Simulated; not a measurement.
# NbB2/SiC/NbB2: current against voltage, part 2 of 2

What current flows through NbB2/SiC/NbB2, and is the curve linear and symmetric? Both electrodes are NbB2 AlB2(0001); the barrier is SiC wurtzite(0001) (whole bilayers). In the first transport cell, after relaxation, the nearest pair of electrode and barrier is B–Si at 3.03 Å, along the normal, too long for a bond, at the lower face and B–Si at 2.92 Å, at a slant, too long for a bond, at the upper one. A gap without bonds adds to the barrier. All share a net of side 3.11 Å, which strains the lower electrode by +0.0 % and the barrier by +0.7 %, against typed lattice constants near PBE's. The first steps treat the bulk electrodes alone.

PBE DFT, plane waves, PAW files (the session's first sound run).

So far. Step 3 (Relaxing the interfaces): The largest force component on a free atom ends at 0.0087 eV/Å. At one or more of this run's solves the program warned of density in the dipole ramp over its bound, where dipole, forces and levels can be off. Step 4 (Current against voltage): All 5 points reached self-consistency. On every other mesh point the currents change by up to 109 %. The leads' potential repeats within 46 meV, on the large side, so longer leads could move the currents.

**5. T(E) of the junction**

This step: PBE DFT, plane waves, PAW files; ballistic transmission by layer matching between semi-infinite leads.

The relaxed core is set between ideal electrode layers (this cell holds 12 atomic planes between the electrodes; where that differs from the relaxed slab, whole periods were copied in or cut out without a new relaxation), which the solver continues as semi-infinite leads. A wide energy window on a coarse mesh (12×12) shows where the Fermi level lies against the barrier's bands; the projected density of states shows how far the metals' states reach in.

The input, input.yaml:

```yaml
crystal:
  lattice:
    - [3.11, 0.0, 0.0]
    - [-1.555, 2.6933390058, 0.0]
    - [0.0, 0.0, 78.6844224485]
  atoms:
    - { symbol: B, position: [0.33333333, 0.66666667, 0.0889629711] }
    - { symbol: B, position: [0.66666667, 0.33333333, 0.0889629711] }
    - { symbol: Nb, position: [0.0, 0.0, 0.1101222658] }
    - { symbol: B, position: [0.33333333, 0.66666667, 0.1312815606] }
    - { symbol: B, position: [0.66666667, 0.33333333, 0.1312815606] }
    - { symbol: Nb, position: [0.0, 0.0, 0.1524408553] }
    - { symbol: B, position: [0.33333333, 0.66666667, 0.17360015] }
    - { symbol: B, position: [0.66666667, 0.33333333, 0.17360015] }
[... 46 atom lines left out ...]
    - { symbol: B, position: [0.66666667, 0.33333333, 0.8687184394] }
    - { symbol: Nb, position: [0.0, 0.0, 0.8898777342] }
    - { symbol: B, position: [0.33333333, 0.66666667, 0.9110370289] }
    - { symbol: B, position: [0.66666667, 0.33333333, 0.9110370289] }
kpoints:
  mp_grid: { grid: [12, 12, 1] }
scf:
  occupations: { method: fermi_dirac, width: 0.1 }
  max_iter: 150
hamiltonian:
  xc: pbe
output:
  transmission:
    kmesh: [12, 12]
    e_range: [-2.5, 2.5]
    de: 0.1
    leads: [[9, 12], [46, 49]]
  dos: { projected: true, e_range: [-6, 5], de: 0.05 }
  write_potential: true
  write_density: true
  volumetric_format: npy
```

Command:

```sh
dft run input.yaml --threads 4 --pin off --max-ram 16384MiB --backend cpu --events-out ev --progress --plain --runs-dir out
```

It took 5.8 min on 4 threads of Arm Neoverse V1, shared host; peak memory 4.9 GiB; 22 min of CPU time.

This step gave:

```yaml
level_to_which_the_leads_are_filled: 0 eV from the Fermi level
transmission_at_the_fermi_level_a_spin_zone_mean: 0.009113
channels_of_the_lower_lead: 1.243
channels_of_the_upper_lead: 1.326
potential_step_in_the_lower_lead: 34.7 meV
potential_step_in_the_upper_lead: 32.6 meV
```

One spin. Table of transmission, zone mean by energy, zero at the Fermi level:

| energy (eV) | transmission, zone mean |
| --- | --- |
| -2.50 | 0.0852 |
| -2.40 | 0.124 |
| -2.20 | 0.0666 |
| -2.10 | 0.0765 |
| -2.00 | 0.0757 |
| -1.80 | 0.0547 |
| -1.70 | 0.0620 |
| -1.60 | 0.0529 |
| -1.40 | 0.0485 |
| -1.30 | 0.0459 |
| -1.10 | 0.0309 |
| -1.00 | 0.0166 |
| -0.90 | 0.00942 |
| -0.70 | 0.00359 |
| -0.60 | 0.00115 |
| -0.50 | 0.00141 |
| -0.30 | 0.00259 |
| -0.20 | 0.00806 |
| -0.10 | 0.0195 |
| 0.00 | 0.00911 |
| 0.10 | 0.00672 |
| 0.20 | 0.00534 |
| 0.30 | 0.00248 |
| 0.50 | 9.7e-4 |
| 0.60 | 6.4e-4 |
| 0.70 | 4.2e-4 |
| 0.90 | 3.5e-4 |
| 1.00 | 3.2e-4 |
| 1.10 | 3.8e-4 |
| 1.30 | 3.7e-4 |
| 1.40 | 3.8e-4 |
| 1.60 | 4.8e-4 |
| 1.70 | 3.6e-4 |
| 1.80 | 0.00127 |
| 2.00 | 5.5e-4 |
| 2.10 | 4.1e-4 |
| 2.20 | 9.3e-4 |
| 2.40 | 0.00186 |
| 2.50 | 0.00471 |

One spin. The open channels, zone mean by energy, zero at the Fermi level:

| energy (eV) | lower lead | upper lead |
| --- | --- | --- |
| -2.50 | 0.646 | 0.646 |
| -2.40 | 0.521 | 0.521 |
| -2.20 | 0.396 | 0.396 |
| -2.10 | 0.271 | 0.229 |
| -2.00 | 0.229 | 0.229 |
| -1.80 | 0.257 | 0.257 |
| -1.70 | 0.271 | 0.271 |
| -1.60 | 0.438 | 0.438 |
| -1.40 | 0.312 | 0.312 |
| -1.30 | 0.521 | 0.521 |
| -1.10 | 0.785 | 0.785 |
| -1.00 | 0.701 | 0.785 |
| -0.90 | 0.743 | 0.743 |
| -0.70 | 0.910 | 0.910 |
| -0.60 | 1.03 | 1.03 |
| -0.50 | 1.08 | 1.08 |
| -0.30 | 1.20 | 1.20 |
| -0.20 | 1.24 | 1.24 |
| -0.10 | 1.33 | 1.33 |
| 0.00 | 1.24 | 1.33 |
| 0.10 | 1.35 | 1.35 |
| 0.20 | 1.40 | 1.40 |
| 0.30 | 1.48 | 1.48 |
| 0.50 | 1.92 | 1.92 |
| 0.60 | 1.92 | 1.92 |
| 0.70 | 1.91 | 1.91 |
| 0.90 | 2.08 | 2.08 |
| 1.00 | 1.95 | 1.95 |
| 1.10 | 1.97 | 1.97 |
| 1.30 | 2.12 | 2.12 |
| 1.40 | 1.95 | 1.95 |
| 1.60 | 1.66 | 1.66 |
| 1.70 | 1.62 | 1.62 |
| 1.80 | 1.72 | 1.72 |
| 2.00 | 1.60 | 1.68 |
| 2.10 | 1.74 | 1.74 |
| 2.20 | 1.90 | 1.90 |
| 2.40 | 2.15 | 1.98 |
| 2.50 | 2.06 | 1.98 |

Transmission over k1 and k2. At 0.0000 eV from the Fermi level; zeros and values more than six decades under the largest are shown at that floor.

log10 of the mean of each cell; the least values stand at a floor. Values, 12 rows by 12 columns:
```
-4.6 -7.3 -1.3 -1.9 -1.9 -1.3 -7.3 -4.6 -3.1 -2.9 -2.9 -3.1
-2.0 -1.3 -7.3 -2.7 -2.5 -2.7 -7.3 -1.3 -2.0 -2.9 -7.3 -2.9
-1.3 -1.9 -2.7 -7.3 -2.7 -2.7 -7.3 -2.7 -1.9 -1.3 -2.9 -2.9
-2.0 -1.9 -2.5 -2.7 -3.7 -7.3 -3.7 -2.7 -2.5 -1.9 -2.0 -3.1
-4.6 -1.3 -2.7 -2.7 -7.3 -7.3 -7.3 -7.3 -2.7 -2.7 -1.3 -4.6
-7.3 -7.3 -7.3 -7.3 -3.7 -7.3 -1.6 -7.3 -3.7 -7.3 -7.3 -7.3
-4.6 -4.6 -1.3 -2.7 -2.7 -7.3 -7.3 -7.3 -7.3 -2.7 -2.7 -1.3
-2.0 -3.1 -2.0 -1.9 -2.5 -2.7 -3.7 -7.3 -3.7 -2.7 -2.5 -1.9
-1.3 -2.9 -2.9 -1.3 -1.9 -2.7 -7.3 -2.7 -2.7 -7.3 -2.7 -1.9
-2.0 -2.9 -7.3 -2.9 -2.0 -1.3 -7.3 -2.7 -2.5 -2.7 -7.3 -1.3
-4.6 -3.1 -2.9 -2.9 -3.1 -4.6 -7.3 -1.3 -1.9 -1.9 -1.3 -7.3
-7.3 -4.6 -2.0 -1.3 -2.0 -4.6 -7.3 -4.6 -2.0 -1.3 -2.0 -4.6
```
Columns: k1 (b1) from -0.5 to 0.417; rows upwards: k2 (b2) from -0.5 to 0.417.

Open channels of the lower lead over k1 and k2. At 0.0000 eV from the Fermi level.

Ten even steps from '0' (0.00) to '9' (5.00):
```
202222022222
220424022202
424044042422
222462642222
224426624422
000066966000
222442662442
222224626422
422424044042
220222042402
222222022220
022422022422
```
Columns: k1 (b1) from -0.5 to 0.417; rows upwards: k2 (b2) from -0.5 to 0.417.

Projected DOS an atom over height of the atomic layer and energy from the Fermi level. Layers: B2 Nb B2 Nb B2 Nb B2 Nb B2 Nb B2 Nb B2 Nb B2 SiC C Si C Si C Si C Si C Si B2 Nb B2 Nb B2 Nb B2 Nb B2 Nb B2 Nb B2 Nb B2; projections on atoms miss part of the total, and the computed bands can run out at the top of the range; a column is the mean of 3 neighbouring layers, the last of those left over.

Ten even steps from '_' (0.01 states/eV) to '@' (1.12 states/eV), each cell a mean:
```
::--::--::::::::::--::--::::
::--::--::::::--::--::--::::
--==--==--..::::::--::==----
++++--++++..::::::**--==--##
++@@++@@++__..::..@@**@@++%%
++@@**@@++______..@@++@@++##
==##==##==______::##==##==++
--##--##--______..**==**====
--**==**::______..++==**==--
::++--++::..____::++--++--::
..--::==::::____..==::==::::
--::..::::..______::..--..++
--::....--::::__....__....==
....__....----::--::__..__::
--::....--++++::::::......==
::::..::----##==----..::..--
----::--::======----::==::==
##**==****--======**==**++%%
--******==--==--==##++##++--
--##**##==::------****##**--
::======::::--::--======--::
::------::::----::--------::
```
Columns: height of the atomic layer (Å) from 8.66 to 70.8 (not evenly spaced); rows upwards: energy from the Fermi level (eV) from -6 to 5.

At the Fermi level the transmission is 0.0091, as a zone mean for one spin on this coarse mesh. At the Fermi level the layers of this cell's barrier hold from 0.0098 to 0.57 states an eV and atom. In the worse lead the potential repeats within 35 meV, which the program flags as too much for a lead, so G carries that doubt.

**6. The same cell, other settings: basis.xc_grid = 4 and basis.ecutwfc = "450 eV"**

This step: PBE DFT, plane waves, PAW files; current against voltage, self-consistent between two reservoirs; changed: basis.xc_grid = 4, basis.ecutwfc = "450 eV".

This run repeats an earlier one, its twin (the current run, 12 atomic planes between the electrodes), with two settings changed (basis.xc_grid, basis.ecutwfc; files written aside). It is meant to test whether the numerical route changes the result or only the time and whether the cutoff is converged. Where the input is shown as a difference, that is against the step before, not the twin.

Edit input.yaml of step 5 so:

```diff
@@ -72,8 +72,7 @@
 output:
-  transmission:
-    kmesh: [12, 12]
-    e_range: [-2.5, 2.5]
-    de: 0.1
+  current_voltage:
+    bias: [0.1, 0.8, 1.0, 1.8]
+    kmesh: [18, 18]
     leads: [[9, 12], [46, 49]]
-  dos: { projected: true, e_range: [-6, 5], de: 0.05 }
+    electrode_ends: [21, 36]
   write_potential: true
@@ -81 +80,4 @@
   volumetric_format: npy
+basis:
+  xc_grid: 4
+  ecutwfc: "450 eV"
```

Elapsed: 52 min, on 4 threads; peak memory 7.7 GiB.

This step gave:

| Property | Result |
| --- | --- |
| free energy | -74068.6736 eV |
| conductance at zero bias | 8.50e12 S/m² |

Checks by voltage:

| bias (V) | current density (ampere/m²) | current on every other mesh point (ampere) | drop across the junction (V) | electrons moved | electrons in bound states | misfit, lower lead (eV) | misfit, upper lead (eV) | iterations |
| --- | --- | --- | --- | --- | --- | --- | --- | --- |
| 0 | 0 | 0 | 0 | 0 | 0 | 0.0397 | 0.02697 | 9 |
| 0.1 | 1.68e12 | 2.95e-7 | 0.09744 | 1.89e-4 | 0.001702 | 0.03989 | 0.02821 | 9 |
| 0.8 | 3.50e12 | 2.48e-7 | 0.789 | -0.001005 | 0.02163 | 0.04019 | 0.03585 | 11 |
| 1 | 4.26e12 | 3.22e-7 | 0.9871 | -0.001696 | 0.04148 | 0.03997 | 0.03868 | 9 |
| 1.8 | 5.69e12 | 4.71e-7 | 1.778 | -0.003179 | 0.1836 | 0.03969 | 0.04635 | 13 |

Cell area 8.376 Å^2. Current through one cell against bias:

| bias (V) | current through one cell (nA) |
| --- | --- |
| 0.000 | 0 |
| 0.100 | 141 |
| 0.800 | 294 |
| 1.000 | 357 |
| 1.800 | 477 |

Bias 0 V. The transmission and channels, zone mean by energy, zero at the mean Fermi level:

| energy (eV) | transmission | channels, left | channels, right |
| --- | --- | --- | --- |
| -0.259 | 0.0106 | 1.15 | 1.15 |
| -0.233 | 0.0104 | 1.18 | 1.15 |
| -0.207 | 0.0119 | 1.16 | 1.16 |
| -0.181 | 0.00635 | 1.24 | 1.20 |
| -0.155 | 0.00591 | 1.29 | 1.29 |
| -0.129 | 0.0133 | 1.29 | 1.29 |
| -0.103 | 0.0140 | 1.33 | 1.33 |
| -0.078 | 0.0114 | 1.29 | 1.29 |
| -0.052 | 0.00802 | 1.29 | 1.29 |
| -0.026 | 0.0359 | 1.33 | 1.29 |
| 0.000 | 0.00589 | 1.33 | 1.33 |
| 0.026 | 0.00524 | 1.33 | 1.33 |
| 0.052 | 0.00637 | 1.34 | 1.34 |
| 0.078 | 0.0111 | 1.38 | 1.38 |
| 0.103 | 0.00610 | 1.36 | 1.38 |
| 0.129 | 0.00595 | 1.42 | 1.38 |
| 0.155 | 0.00680 | 1.45 | 1.45 |
| 0.181 | 0.00763 | 1.45 | 1.45 |
| 0.207 | 0.0123 | 1.47 | 1.44 |
| 0.233 | 0.00412 | 1.58 | 1.58 |
| 0.259 | 0.00319 | 1.62 | 1.62 |

Bias 1.8 V. Transmission and channels, zone mean against energy, zero at the mean Fermi level:

| energy (eV) | transmission | channels, left | channels, right |
| --- | --- | --- | --- |
| -1.163 | 0.00589 | 0.269 | 1.05 |
| -1.112 | 0.0119 | 0.231 | 1.18 |
| -1.034 | 0.0145 | 0.225 | 1.29 |
| -0.982 | 0.00115 | 0.151 | 1.29 |
| -0.905 | 6.7e-4 | 0.225 | 1.29 |
| -0.853 | 7.4e-4 | 0.188 | 1.33 |
| -0.776 | 6.7e-4 | 0.213 | 1.36 |
| -0.724 | 6.3e-4 | 0.25 | 1.45 |
| -0.672 | 6.9e-4 | 0.25 | 1.44 |
| -0.595 | 0.00124 | 0.435 | 1.62 |
| -0.543 | 0.00227 | 0.454 | 1.56 |
| -0.517 | 0.0139 | 0.454 | 1.61 |
| -0.465 | 0.00258 | 0.472 | 1.69 |
| -0.414 | 0.00288 | 0.491 | 1.70 |
| -0.336 | 0.00373 | 0.602 | 1.76 |
| -0.284 | 0.00442 | 0.602 | 1.76 |
| -0.233 | 0.00218 | 0.682 | 1.87 |
| -0.155 | 0.00172 | 0.719 | 2.03 |
| -0.103 | 0.00311 | 0.719 | 1.94 |
| -0.026 | 9.5e-4 | 0.849 | 1.92 |
| 0.000 | 8.2e-4 | 0.830 | 2.00 |
| 0.026 | 7.3e-4 | 0.849 | 2.00 |
| 0.103 | 5.9e-4 | 0.830 | 1.92 |
| 0.155 | 6.2e-4 | 0.904 | 2.02 |
| 0.233 | 7.1e-4 | 0.960 | 2.13 |
| 0.284 | 7.4e-4 | 1.03 | 2.08 |
| 0.336 | 8.6e-4 | 1.03 | 2.02 |
| 0.414 | 0.00235 | 1.03 | 1.96 |
| 0.465 | 0.00113 | 0.997 | 1.81 |
| 0.543 | 0.00238 | 1.02 | 1.79 |
| 0.595 | 0.00310 | 1.05 | 1.81 |
| 0.672 | 0.0135 | 1.16 | 1.90 |
| 0.724 | 0.0181 | 1.24 | 1.81 |
| 0.776 | 0.0169 | 1.29 | 1.81 |
| 0.801 | 0.0188 | 1.33 | 1.79 |
| 0.853 | 0.00875 | 1.26 | 1.84 |
| 0.905 | 0.00189 | 1.33 | 1.88 |
| 0.982 | 9.4e-4 | 1.38 | 1.78 |
| 1.034 | 6.0e-4 | 1.45 | 1.97 |
| 1.112 | 2.8e-4 | 1.58 | 1.71 |
| 1.163 | 2.5e-4 | 1.62 | 1.75 |

Table of Hartree potential energy less that at 0 V, planar mean by z:

| z (Å) | 0.1 V (eV) | 0.8 V (eV) | 1 V (eV) | 1.8 V (eV) |
| --- | --- | --- | --- | --- |
| 5 | 0.0424 | 0.335 | 0.420 | 0.772 |
| 10 | 0.0499 | 0.394 | 0.495 | 0.907 |
| 15 | 0.0498 | 0.394 | 0.495 | 0.908 |
| 20 | 0.0494 | 0.393 | 0.494 | 0.906 |
| 25 | 0.0491 | 0.393 | 0.494 | 0.908 |
| 30 | 0.0445 | 0.382 | 0.482 | 0.892 |
| 35 | 0.0319 | 0.295 | 0.343 | 0.477 |
| 40 | -0.00327 | -0.0243 | -0.0420 | -0.163 |
| 45 | -0.0391 | -0.347 | -0.433 | -0.785 |
| 50 | -0.0489 | -0.406 | -0.507 | -0.891 |
| 55 | -0.0490 | -0.401 | -0.501 | -0.885 |
| 60 | -0.0476 | -0.389 | -0.485 | -0.859 |
| 65 | -0.0500 | -0.407 | -0.506 | -0.896 |
| 70 | -0.0497 | -0.404 | -0.503 | -0.888 |
| 75 | -0.0315 | -0.260 | -0.322 | -0.563 |

The zero-bias conductance is 8.5e12 S/m² against 8.5e12 S/m² in the twin: no change within 1 %.

**7. What came out**

| Item | Value |
| --- | --- |
| conductance at zero bias | 8.5e12 S/m² |
| current density at +0.1 V | 1.7e12 A/m² |
| current density at +0.8 V | 3.5e12 A/m² |
| current density at +1 V | 4.3e12 A/m² |
| current density at +1.8 V | 5.6e12 A/m² |

At 1.8 V the junction carries 5.6e12 A/m². Against the linear law (zero-bias conductance times bias) the currents are 2.0 (+0.1 V), 0.52 (+0.8 V), 0.50 (+1 V) and 0.37 (+1.8 V) times as large. At the Fermi level the layers of the barrier in the wide-window run (12 planes) hold from 0.0098 to 0.57 states an eV and atom. On every other mesh point the current differs by up to 109 %, and the leads' misfit reaches 46 meV; ratios near 1 within such errors aren't resolved. At +0.1 V, +0.8 V, +1 V and +1.8 V states bound at the junction, filled by the side they lie on, hold more charge than the bias moved, so the potential there rests on that rule. Between 97 and 99 % of the bias drops across the junction. No spin-orbit coupling, phonons, disorder or image charges enter; the interfaces are ordered, one cell wide and lattice-matched by strain. Semilocal gaps are too small, which can bring a band edge of the barrier nearer to the Fermi level than it is.

[Logs are printed without paths, hosts, clocks, repeated set-up lines and the standing remarks that a program may print on its own settings, such as how far it seeks lower states.]

[Hosts, paths, dates, database ids (printed as entryN), source tags and the programs' standing remarks are cut or masked in the printed files.]
